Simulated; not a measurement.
# MgBe2 (built on the sites of a database entry of Ba2Cd): phonon inputs changed, part 2 of 2

Aim: a phonon run on MgBe2 (built on the sites of a database entry of Ba2Cd) at the usual settings, then tests of other inputs against it.

DFT PBEsol, scalar-relativistic, plane waves, PAW.

So far, highest frequency on the path or at a solved wavevector (cm⁻¹): step 3 (response at finite wavevector) 567.

The structure was built from a prototype and need not be the compound's stable phase.

**4. Test: field response on**

The change under test: field response on. The response to a static field needs a gap. Against the base run the input also has no q mesh and a cap on SCF iterations.

input.yaml

```yaml
crystal:
  lattice:
    - [-1.3868309658, 1.3868309658, 4.7111559481]
    - [1.3868309658, -1.3868309658, 4.7111559481]
    - [1.3868309658, 1.3868309658, -4.7111559481]
  atoms:
    - { symbol: Be, position: [0.3015106231, 0.3015106231, 0.0] }
    - { symbol: Be, position: [0.6984893769, 0.6984893769, 0.0] }
    - { symbol: Mg, position: [0.0, 0.0, 0.0] }
kpoints:
  mp_grid: { grid: [20, 20, 20] }
hamiltonian:
  xc: pbesol
scf:
  occupations: { method: methfessel_paxton, width: 0.15 }
  max_iter: 50
output:
  eigenvalues: true
phonons:
  method: dfpt
  dielectric: true
  rigid_motions: translations
```

Started as:

```console
> dft run input.yaml --threads 4 --pin off --max-ram 7168MiB --backend cpu --events-out ev --progress --plain --runs-dir out
```

Numbers of over 12 decimals in the logs are rounded to 6 here.

What it wrote:

```text
Engine: dft, aarch64-unknown-linux-gnu
Pseudopotentials: kind: paw
Pseudopotential: Be, paw, valence charge 2, recommended cutoff 420 eV (normal), Be.paw
Pseudopotential: Mg, paw, valence charge 10, recommended cutoff 420 eV (normal), Mg.paw
Functional definition: PBEsol
  exchange = pbesol_x
  correlation = pbesol_c
Crystal: 3 atoms, lattice volume = 36.244 Å³
Basis set: ecut = 420 eV, 739 PW (Γ), exchange–correlation on 72×72×72 points (8 copies of the dense FFT grid, shifted against one another)
Bands: 11, of which v1, the nominal top of the filled ones, is band 7 counted from 1 (6 counted from 0)
Symmetry: 16 space group operations
k-points: 2112 of 8000 (irreducible under 2 space group operations, time reversal used)
Non-local potential: Be, projectors of the file, l = 0: 2, l = 1: 2, l = 2: 1
Non-local potential: Mg, projectors of the file, l = 0: 3, l = 1: 2, l = 2: 1
PAW form: soft (Blöchl's): semilocal exchange-correlation on the pseudo side does not see the compensation charge
PAW frozen core: Be, regenerated for the run's functional, and the local potential with it (the file was generated under x = pbe(κ = 0.804, μ = 0.219515), c = pbe(β = 0.066725))
PAW frozen core: Mg, regenerated for the run's functional, and the local potential with it (the file was generated under x = pbe(κ = 0.804, μ = 0.219515), c = pbe(β = 0.066725))
PAW one-centre angular grid: Be, 110 points (default); XC on 64 Gauss nodes
PAW one-centre angular grid: Mg, 110 points (default); XC on 64 Gauss nodes
Initial density: superposition of atomic densities (neutral atoms: chi_scale 0, normalization atom), corrected by the library's trained network
Initial wavefunctions: pseudopotential atomic-orbital guess
Functional: x = pbesol(κ = 0.804, μ = 0.123457), c = pbesol(β = 0.046)
SCF iter   1: F=—  HF=-2091.824628 eV  |F-HF|=—  |Δ(HF+E_count)|=         —  Δρ=2.67e-3  dr2=2.00e-3  ethr=1.77e-3  ⟨swp⟩=5.3  Hψ=146757  notcnv=0
preconditioner: auto → none  [metal: Δε(μ)=0.011 eV  Ē_g=8.169 eV  σ=0.150 eV  W_gap=0.06  n_scr=2 (ndim 8)  ℏωp=15.1 eV  f_vac=0.000  D(μ)=0.53/eV (n_scr^D=2)  sad-step TF]
SCF iter   2: F=—  HF=-2091.823612 eV  |F-HF|=—  |Δ(HF+E_count)|=   1.02e-3  S|Δr|=    0.00e0  Δρ=1.45e-3  dr2=7.46e-4  ethr=1.43e-5  ⟨swp⟩=1.9  Hψ=50826  notcnv=0
SCF iter   3: F=—  HF=-2091.823351 eV  |F-HF|=—  |Δ(HF+E_count)|=   2.61e-4  S|Δr|=    0.00e0  Δρ=1.51e-4  dr2=8.89e-6  ethr=5.33e-6  ⟨swp⟩=2.7  Hψ=38687  notcnv=0
SCF iter   4: F=—  HF=-2091.823348 eV  |F-HF|=—  |Δ(HF+E_count)|=   2.78e-6  S|Δr|=    0.00e0  Δρ=5.39e-5  dr2=4.42e-6  ethr=6.35e-8  ⟨swp⟩=2.1  Hψ=37855  notcnv=0
SCF iter   5: F=—  HF=-2091.823348 eV  |F-HF|=—  |Δ(HF+E_count)|=   2.33e-7  S|Δr|=    0.00e0  Δρ=1.22e-5  dr2=3.79e-8  ethr=3.15e-8  ⟨swp⟩=1.9  Hψ=27059  notcnv=0
SCF iter   6: F=—  HF=-2091.823348 eV  |F-HF|=—  |Δ(HF+E_count)|=   1.40e-7  S|Δr|=    0.00e0  Δρ=2.64e-6  dr2=8.91e-10  ethr=2.71e-10  ⟨swp⟩=2.0  Hψ=35701  notcnv=0
SCF iter   7: F=-2091.823348 eV  HF=-2091.823348 eV  |F-HF|=9.09e-12  |Δ(HF+E_count)|=  9.89e-10  S|Δr|=    0.00e0  Δρ=1.87e-7  dr2=6.11e-12  ethr=1.00e-12  ⟨swp⟩=6.1  Hψ=98305  notcnv=0
SCF 1 converged in 7 iterations: F = -2091.823348 eV  dr2 = 6.11e-12
[...]
Step failed. What follows is not a result of the run: it is the report of the last solve that finished, which converged after 7 SCF iterations.
Free energy (F): -2091.823348 eV
Harris-Foulkes:  -2091.823348 eV  (|F-HF|=9.09e-12)
Internal energy: -2091.824058 eV  (E = F + TS)
E sigma→0 (E₀):  -2091.823525 eV
Entropy (-TS):   0.000710 eV (0.237 meV/atom)
Fermi energy:    7.247060 eV
--- Per-component energies (eV) ---
  E_band       = -326.671790
  E_kinetic    = 114.551655
  E_local      = -1716.523371  (includes V_loc(G=0)·N_el)
  E_nonlocal   = 104.908276
  E_hartree    = 637.902111
  E_xc         = -66.986943
  E_vxc        = -77.630749  (∫ρ·V_xc dr)
  E_paw        = -394.790339  (= ΣΔE_a)
  E_vpaw       = -27.781759  (= ΣTr[D̂ρ^β])
  E_aug_tail   = -0.000003  (compensation charges beyond the density's cutoff)
  E_ewald      = -770.963369
  E_core_change = 0.077925  (= ΣΔE_core)
  E_smearing   = 0.000710  (= −TS)
  E_closure    = -0.000000  (closes the sum)
  Σ components = -2091.823348   (vs F -2091.823348, Δ=0.00e0)
--- Band table (eV; the first three rows and the last of 2112) ---
  k-point 0: bands = [... 3 lower, -35.0123, -2.1458, 3.4601, 4.1044, 11.9099, 11.9099, 16.7557, 17.2819]
  k-point 1: bands = [... 3 lower, -35.0140, -2.0636, 3.5376, 4.1819, 11.4196, 11.8050, 15.4356, 16.7066]
  k-point 2: bands = [... 3 lower, -35.0190, -1.8176, 3.7700, 4.4125, 10.3588, 11.5282, 14.0211, 15.6652]
  k-point 2111: bands = [... 3 lower, -35.0123, -1.0629, -0.1746, 9.9741, 11.7292, 11.7292, 11.8205, 15.4962]
End of that report.
Error: Γ-DFPT ε∞ and Z* are undefined for a ground state with partly filled bands, as here, since free carriers in a crystal screen a static homogeneous field. In a gapped crystal the cause is smearing tails, as with the default Fermi–Dirac width of 0.1 eV at gaps under some 2 eV. If the crystal has a gap, set `scf.occupations.method: fixed`, or, in a phonon run without `phonons.dynamical_quadrupoles`, leave `phonons [...]
```

Elapsed: 15 s, on 4 threads of Arm Neoverse V2, shared host; peak memory 1 GiB.

The run ended with an error after its SCF cycle had converged; no result of it is taken.

The fault put into the input: a field response asked of a metal.

**5. Test: a typed displacement of 0.03 Å**

The change under test: a typed displacement of 0.03 Å. A short step drowns in force noise and a long one picks up anharmonic terms. Against the base run the input also has finite displacements, to which this key belongs, in place of linear response, in a 2×2×2 supercell.

input.yaml, the sections that differ from step 4:

```yaml
scf:
  occupations: { method: methfessel_paxton, width: 0.15 }
phonons:
  method: fd
  supercell: [2, 2, 2]
  temperatures: { t_max: 1000, t_step: 50 }
  qpath:
    path:
      - [[0.0, 0.0, 0.0], [0.0, 0.0, 0.5], [0.25, 0.25, 0.25], [0.0, 0.5, 0.0], [0.0, 0.0, 0.0], [0.5, 0.5, -0.5], [0.27166367, 0.72833633, -0.27166367]]
      - [[-0.27166367, 0.27166367, 0.27166367], [0.0, 0.0, 0.0]]
      - [[0.0, 0.0, 0.5], [-0.04332735, 0.04332735, 0.5]]
      - [[0.5, 0.5, -0.04332735], [0.5, 0.5, -0.5]]
    npoints: 10
  amplitude: 0.03
# crystal, kpoints, hamiltonian, output: as in step 4
```

What it wrote:

```text
Warning: phonons: the dynamical matrix that this run interpolates holds no multipole term above the dipole-dipole one, and a site of this crystal is no centre of inversion, so its interpolated transverse optical and acoustic branches and sound speeds can stay off near Gamma, and the density of states and the thermodynamics with them. What a run solves at a wave vector of phonons.qpoints, Gamma apart, where the deck admits one, is free of this, and under fd what a larger phonons.supercell samples
Engine: dft, aarch64-unknown-linux-gnu
Pseudopotentials: kind: paw
Pseudopotential: Be, paw, valence charge 2, recommended cutoff 420 eV (normal), Be.paw
Pseudopotential: Mg, paw, valence charge 10, recommended cutoff 420 eV (normal), Mg.paw
Functional definition: PBEsol
  exchange = pbesol_x
  correlation = pbesol_c
Crystal: 24 atoms, lattice volume = 289.951 Å³
Basis set: ecut = 420 eV, 5687 PW (Γ), exchange–correlation on 144×144×144 points (8 copies of the dense FFT grid, shifted against one another)
Bands: 70, of which v1, the nominal top of the filled ones, is band 56 counted from 1 (55 counted from 0)
Symmetry: 128 space group operations
k-points: 102 of 1000
Non-local potential: Be, projectors of the file, l = 0: 2, l = 1: 2, l = 2: 1
Non-local potential: Mg, projectors of the file, l = 0: 3, l = 1: 2, l = 2: 1
PAW form: soft (Blöchl's): semilocal exchange-correlation on the pseudo side does not see the compensation charge
PAW frozen core: Be, regenerated for the run's functional, and the local potential with it (the file was generated under x = pbe(κ = 0.804, μ = 0.219515), c = pbe(β = 0.066725))
PAW frozen core: Mg, regenerated for the run's functional, and the local potential with it (the file was generated under x = pbe(κ = 0.804, μ = 0.219515), c = pbe(β = 0.066725))
PAW one-centre angular grid: Be, 110 points (default); XC on 64 Gauss nodes
PAW one-centre angular grid: Mg, 110 points (default); XC on 64 Gauss nodes
Initial density: handed on by an earlier stage of this run
Initial wavefunctions: those handed on with the density
Functional: x = pbesol(κ = 0.804, μ = 0.123457), c = pbesol(β = 0.046)
SCF iter   1: F=—  HF=-16734.586781 eV  |F-HF|=—  |Δ(HF+E_count)|=         —  Δρ=1.73e-7  dr2=5.02e-11  ethr=8.93e-12  ⟨swp⟩=3.0  Hψ=18411  notcnv=0
preconditioner: auto → Kerker (q_TF=auto, 2.328 Å⁻¹)  [metal: Δε(μ)=0.016 eV  Ē_g=5.936 eV  σ=0.150 eV  W_gap=0.09  n_scr=54 (ndim 8)  ℏωp=15.1 eV  f_vac=0.000  D(μ)=4.24/eV (n_scr^D=24)]
SCF iter   2: F=-16734.586781 eV  HF=-16734.586781 eV  |F-HF|=1.09e-11  |Δ(HF+E_count)|=  1.46e-11  S|Δr|=    0.00e0  Δρ=1.12e-7  dr2=2.33e-11  ethr=1.00e-12  ⟨swp⟩=2.0  Hψ=13300  notcnv=0
SCF 1 converged in 2 iterations: F = -16734.586781 eV  dr2 = 2.33e-11
[...]
Bands: 11, of which v1, the nominal top of the filled ones, is band 7 counted from 1 (6 counted from 0)
Symmetry: 16 space group operations
k-points: 641 of 8000
[...]
SCF 2 converged in 2 iterations: F = -2091.823348 eV  dr2 = 2.23e-11
[...]
phonons: the bands overlap, so this run is a metal and interpolates without the dipole-dipole term. If the crystal is really an insulator or semiconductor, its LO-TO splitting is missing
Symmetry: 4 space group operations
k-points: 171 of 1000 (time reversal used)
[...]
SCF 3 converged in 7 iterations: F = -16734.583617 eV  dr2 = 1.60e-11
Symmetry: 8 space group operations
k-points: 102 of 1000 (time reversal used)
[...]
SCF 4 converged in 7 iterations: F = -16734.584786 eV  dr2 = 2.49e-11
Symmetry: 2 space group operations
k-points: 282 of 1000 (time reversal used)
[...]
SCF 5 converged in 7 iterations: F = -16734.584419 eV  dr2 = 4.32e-11
[...]
```

Elapsed: 4.5 min, on 4 threads; peak memory 4.3 GiB.

The run was cut off at the time limit after its SCF cycle had converged; no result of it is taken.

The program's message: “Warning: rende”

**6. Test: shifted k mesh**

The change under test: shifted k mesh. A shifted mesh samples other points and can lower the symmetry.

Changes to input.yaml since step 5:

```diff
@@ -10,3 +10,3 @@
 kpoints:
-  mp_grid: { grid: [20, 20, 20] }
+  mp_grid: { grid: [20, 20, 20], shift: [0.5, 0.5, 0.5] }
 hamiltonian:
@@ -18,4 +18,4 @@
 phonons:
-  method: fd
-  supercell: [2, 2, 2]
+  method: dfpt
+  qmesh: [2, 2, 2]
   temperatures: { t_max: 1000, t_step: 50 }
@@ -28,2 +28 @@
     npoints: 10
-  amplitude: 0.03
```

What it wrote:

```text
Warning: phonons: the dynamical matrix that this run interpolates holds no multipole term above the dipole-dipole one, and a site of this crystal is no centre of inversion, so its interpolated transverse optical and acoustic branches and sound speeds can stay off near Gamma, and the density of states and the thermodynamics with them. What a run solves at a wave vector of phonons.qpoints, Gamma apart, where the deck admits one, is free of this, and under fd what a larger phonons.supercell samples
Engine: dft, aarch64-unknown-linux-gnu
Pseudopotentials: kind: paw
Pseudopotential: Be, paw, valence charge 2, recommended cutoff 420 eV (normal), Be.paw
Pseudopotential: Mg, paw, valence charge 10, recommended cutoff 420 eV (normal), Mg.paw
Functional definition: PBEsol
  exchange = pbesol_x
  correlation = pbesol_c
Crystal: 3 atoms, lattice volume = 36.244 Å³
Basis set: ecut = 420 eV, 739 PW (Γ), exchange–correlation on 72×72×72 points (8 copies of the dense FFT grid, shifted against one another)
Bands: 11, of which v1, the nominal top of the filled ones, is band 7 counted from 1 (6 counted from 0)
Symmetry: 16 space group operations
k-points: 635 of 8000
Non-local potential: Be, projectors of the file, l = 0: 2, l = 1: 2, l = 2: 1
Non-local potential: Mg, projectors of the file, l = 0: 3, l = 1: 2, l = 2: 1
PAW form: soft (Blöchl's): semilocal exchange-correlation on the pseudo side does not see the compensation charge
PAW frozen core: Be, regenerated for the run's functional, and the local potential with it (the file was generated under x = pbe(κ = 0.804, μ = 0.219515), c = pbe(β = 0.066725))
PAW frozen core: Mg, regenerated for the run's functional, and the local potential with it (the file was generated under x = pbe(κ = 0.804, μ = 0.219515), c = pbe(β = 0.066725))
PAW one-centre angular grid: Be, 110 points (default); XC on 64 Gauss nodes
PAW one-centre angular grid: Mg, 110 points (default); XC on 64 Gauss nodes
Initial density: superposition of atomic densities (neutral atoms: chi_scale 0, normalization atom), corrected by the library's trained network
Initial wavefunctions: pseudopotential atomic-orbital guess
Functional: x = pbesol(κ = 0.804, μ = 0.123457), c = pbesol(β = 0.046)
SCF iter   1: F=—  HF=-2091.824421 eV  |F-HF|=—  |Δ(HF+E_count)|=         —  Δρ=2.63e-3  dr2=1.92e-3  ethr=1.77e-3  ⟨swp⟩=5.3  Hψ=43976  notcnv=0
preconditioner: auto → none  [metal: Δε(μ)=0.006 eV  Ē_g=8.169 eV  σ=0.150 eV  W_gap=0.03  n_scr=2 (ndim 8)  ℏωp=15.1 eV  f_vac=0.000  D(μ)=0.57/eV (n_scr^D=2)  sad-step TF]
SCF iter   2: F=—  HF=-2091.823421 eV  |F-HF|=—  |Δ(HF+E_count)|=   1.00e-3  S|Δr|=    0.00e0  Δρ=1.42e-3  dr2=7.12e-4  ethr=1.37e-5  ⟨swp⟩=2.0  Hψ=15579  notcnv=0
SCF iter   3: F=—  HF=-2091.823171 eV  |F-HF|=—  |Δ(HF+E_count)|=   2.51e-4  S|Δr|=    0.00e0  Δρ=1.54e-4  dr2=9.30e-6  ethr=5.08e-6  ⟨swp⟩=2.7  Hψ=11610  notcnv=0
SCF iter   4: F=—  HF=-2091.823168 eV  |F-HF|=—  |Δ(HF+E_count)|=   2.78e-6  S|Δr|=    0.00e0  Δρ=5.80e-5  dr2=5.16e-6  ethr=6.65e-8  ⟨swp⟩=2.1  Hψ=11366  notcnv=0
SCF iter   5: F=—  HF=-2091.823168 eV  |F-HF|=—  |Δ(HF+E_count)|=   3.98e-7  S|Δr|=    0.00e0  Δρ=1.25e-5  dr2=3.66e-8  ethr=3.68e-8  ⟨swp⟩=1.9  Hψ=8098  notcnv=0
SCF iter   6: F=—  HF=-2091.823167 eV  |F-HF|=—  |Δ(HF+E_count)|=   3.80e-7  S|Δr|=    0.00e0  Δρ=2.77e-6  dr2=9.81e-10  ethr=2.61e-10  ⟨swp⟩=2.0  Hψ=10713  notcnv=0
SCF iter   7: F=-2091.823167 eV  HF=-2091.823167 eV  |F-HF|=1.05e-11  |Δ(HF+E_count)|=   1.16e-9  S|Δr|=    0.00e0  Δρ=1.97e-7  dr2=6.49e-12  ethr=1.00e-12  ⟨swp⟩=4.5  Hψ=32263  notcnv=0
SCF 1 converged in 7 iterations: F = -2091.823167 eV  dr2 = 6.49e-12
[...]
k-points: 641 of 8000
[...]
SCF 2 converged in 5 iterations: F = -2091.823348 eV  dr2 = 5.38e-12
phonons: the bands overlap, so this run is a metal and interpolates without the dipole-dipole term. If the crystal is really an insulator or semiconductor, its LO-TO splitting is missing
NSCF: frozen V_eff on 635 k-points
NSCF: frozen V_eff on 1165 k-points
DFPT response loops at q = (0, 0, 0) (fractional): preconditioner auto → Kerker (q_TF=auto, 2.328 Å⁻¹) (partly filled bands, converged f_vac=0.000); β = 1.00, the filter's whole step (`scf.mixing.beta` (0.50) is not read by the response loops under this deck's `scf.mixing.preconditioner`; to damp them name `kerker` or `kerker_dos`, under which they read `scf.mixing.beta`, and type it under 1.00, their step now; both keys bind the ground state too); Broyden in place of MSR1
NSCF: frozen V_eff on 4220 k-points
DFPT response loops at q = (0, 0, -0.5) (fractional): mixed as the last ones told, above
NSCF: frozen V_eff on 4220 k-points
DFPT response loops at q = (0, -0.5, 0) (fractional): mixed as the last ones told, above
```

Elapsed: 3.5 min, on 4 threads; peak memory 2.2 GiB.

The run was cut off at the time limit after its SCF cycle had converged; no result of it is taken.

The program's message: “Warning: rende”

**7. Results**

```json
{
 "highest optical mode at the zone centre (no LO-TO term), base": "562 cm⁻¹",
 "lowest optical zone-centre mode, base": "269 cm⁻¹"
}
```

In words: With field response on the run ended with an error: a field response asked of a metal. With a typed displacement of 0.03 Å the run was stopped at its time limit after 268 s, which says nothing on the setting. With shifted k mesh the run was stopped at its time limit after 211 s, which says nothing on the setting. The base run itself has imaginary modes: it ran to its end, but the structure is not a minimum. The q mesh stands for a supercell only 5.5 Å across, so branches between the solved wavevectors are rough. With no gap, or one that is small against the smearing, the frequencies hang on the k mesh and the smearing, most of all near Kohn anomalies. The starting cell was built on a prototype and not taken from a measurement, so the phase need not exist. These are harmonic frequencies at zero temperature: anharmonic shifts, linewidths and thermal expansion are left out.

[Logs are printed without paths, hosts, clocks, repeated set-up lines and the standing remarks that a program may print on its own settings, such as how far it seeks lower states.]

[Hosts, paths, dates, database ids (printed as entryN), source tags and the programs' standing remarks are cut or masked in the printed files.]
